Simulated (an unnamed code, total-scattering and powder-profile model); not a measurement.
# Local structure from G(r)

The sample is crystalline MnAg2PbO4. Simulated PDF in the usual small-box form: Gaussian pair peaks weighted by bi bj/⟨b⟩² (atomic numbers for X-rays), the baseline −4πρ₀r, resolution damping and a Fourier cut at Qmax. Settings: X-ray weights (bi = Z), Uiso Pb 0.0073, Ag 0.0094, Mn 0.011, O 0.013 Å², Qmax 20 Å⁻¹, Qdamp 0.045 Å⁻¹, Qbroad 0.02 Å⁻¹, δ₂ 2.5 Å², r up to 15.0 Å.

```text
 0.90  -0.73   1.00  -0.70   1.10  -0.83   1.20  -0.98
 1.30  -0.92   1.40  -1.03   1.50  -1.25   1.60  -1.06
 1.70  -0.73   1.80  -0.83   1.90  -1.23   2.00  -1.53
 2.10  -1.58   2.20  -1.12   2.30  -0.22   2.40   0.39
 2.50  -0.07   2.60  -1.27   2.70  -1.98   2.80  -1.94
 2.90  -2.03   3.00  -2.30   3.10  -2.22   3.20  -2.23
 3.30  -1.59   3.40   2.20   3.50   8.15   3.60  10.72
 3.70   7.59   3.80   2.78   3.90   0.22   4.00  -0.27
 4.10  -0.52   4.20  -1.31   4.30  -2.22   4.40  -2.65
 4.50  -2.66   4.60  -2.41   4.70  -1.80   4.80  -1.39
 4.90  -1.80   5.00  -1.98   5.10  -0.73   5.20   0.86
 5.30   0.60   5.40  -1.41   5.50  -2.90   5.60  -2.83
 5.70  -2.47   5.80  -2.13   5.90  -0.25   6.00   2.83
 6.10   5.12   6.20   6.77   6.30   8.05   6.40   6.49
 6.50   1.78   6.60  -2.25   6.70  -3.71   6.80  -4.00
 6.90  -3.14   7.00  -0.81   7.10   1.00   7.20   1.09
 7.30   0.62   7.40   0.32   7.50   0.27   7.60   0.62
 7.70   0.53   7.80  -1.05   7.90  -3.04   8.00  -3.24
 8.10  -0.97   8.20   1.81   8.30   2.20   8.40  -0.19
 8.50  -2.75   8.60  -3.56   8.70  -3.00   8.80  -2.11
 8.90  -1.96   9.00  -2.60   9.10  -2.05   9.20   0.49
 9.30   2.76   9.40   4.04   9.50   6.44   9.60   9.24
 9.70   8.64   9.80   4.09   9.90  -0.98  10.00  -3.95
10.10  -4.51  10.20  -3.46  10.30  -2.19  10.40  -1.72
10.50  -1.72  10.60  -1.76  10.70  -1.95  10.80  -1.52
10.90   0.77  11.00   3.57  11.10   3.56  11.20   0.34
11.30  -2.79  11.40  -3.62  11.50  -2.87  11.60  -1.48
11.70   0.21  11.80   1.39
```
(pairs of r in Å and G in Å⁻²)

Q: Which pairs make the first peaks, at what distances and how many?

| maximum (Å) | G (Å⁻²) | heaviest pairs near it |
| --- | --- | --- |
| 2.41 | 0.4 | Ag–O 2.373 Å, 4 per Ag on average; Pb–O 2.455 Å, 4 per Pb on average |
| 3.59 | 10.7 | Pb–Ag 3.560 Å, 8 per Pb on average; Ag–Mn 3.560 Å, 4 per Ag on average; Ag–Ag 3.709 Å, 4 per Ag on average |

Weights bi bj/⟨b⟩² an atom pair: Pb–Pb 7.93, Pb–Ag 4.54, Pb–Mn 2.42, Pb–O 0.77, Ag–Ag 2.60, Ag–Mn 1.39, Ag–O 0.44, Mn–Mn 0.74, Mn–O 0.24, O–O 0.08.

Further pairs under 3.3 Å, not among the heaviest above: Mn–O 1.758 Å, 4 per Mn; O–O 2.848 Å, 2 per O; O–O 2.918 Å, 1 per O.

Below the shortest distance G follows −4πρ₀r with ρ₀ = 0.0604 Å⁻³, a slope of -0.759 Å⁻³. The cut at Qmax adds ripples of period 2π/Qmax = 0.31 Å.

The structure:

Space group I-42m (no. 121), a = 5.2448 Å, c = 9.6319 Å.

```
site  atom       x       y       z
  2a    Pb       0       0       0
  4d    Ag       0     1/2     1/4
  2b    Mn     1/2     1/2       0
  8i     O  0.1967  0.1967  0.3981
```

A made-up structure: cell and coordinates come from a PBE relaxation of a made-up starting structure.

Measured cost: 7.1 min on 4 threads of Arm Neoverse V1, shared host (unnamed code, cell relaxation, PBE, spin-polarised, MnAg2PbO4, 8 atoms, k-mesh 8×8×8, cutoff 420 eV).

[Logs are printed without paths, hosts, clocks, repeated set-up lines and the standing remarks that a program may print on its own settings, such as how far it seeks lower states.]

[A formula made up here can match a known compound.]
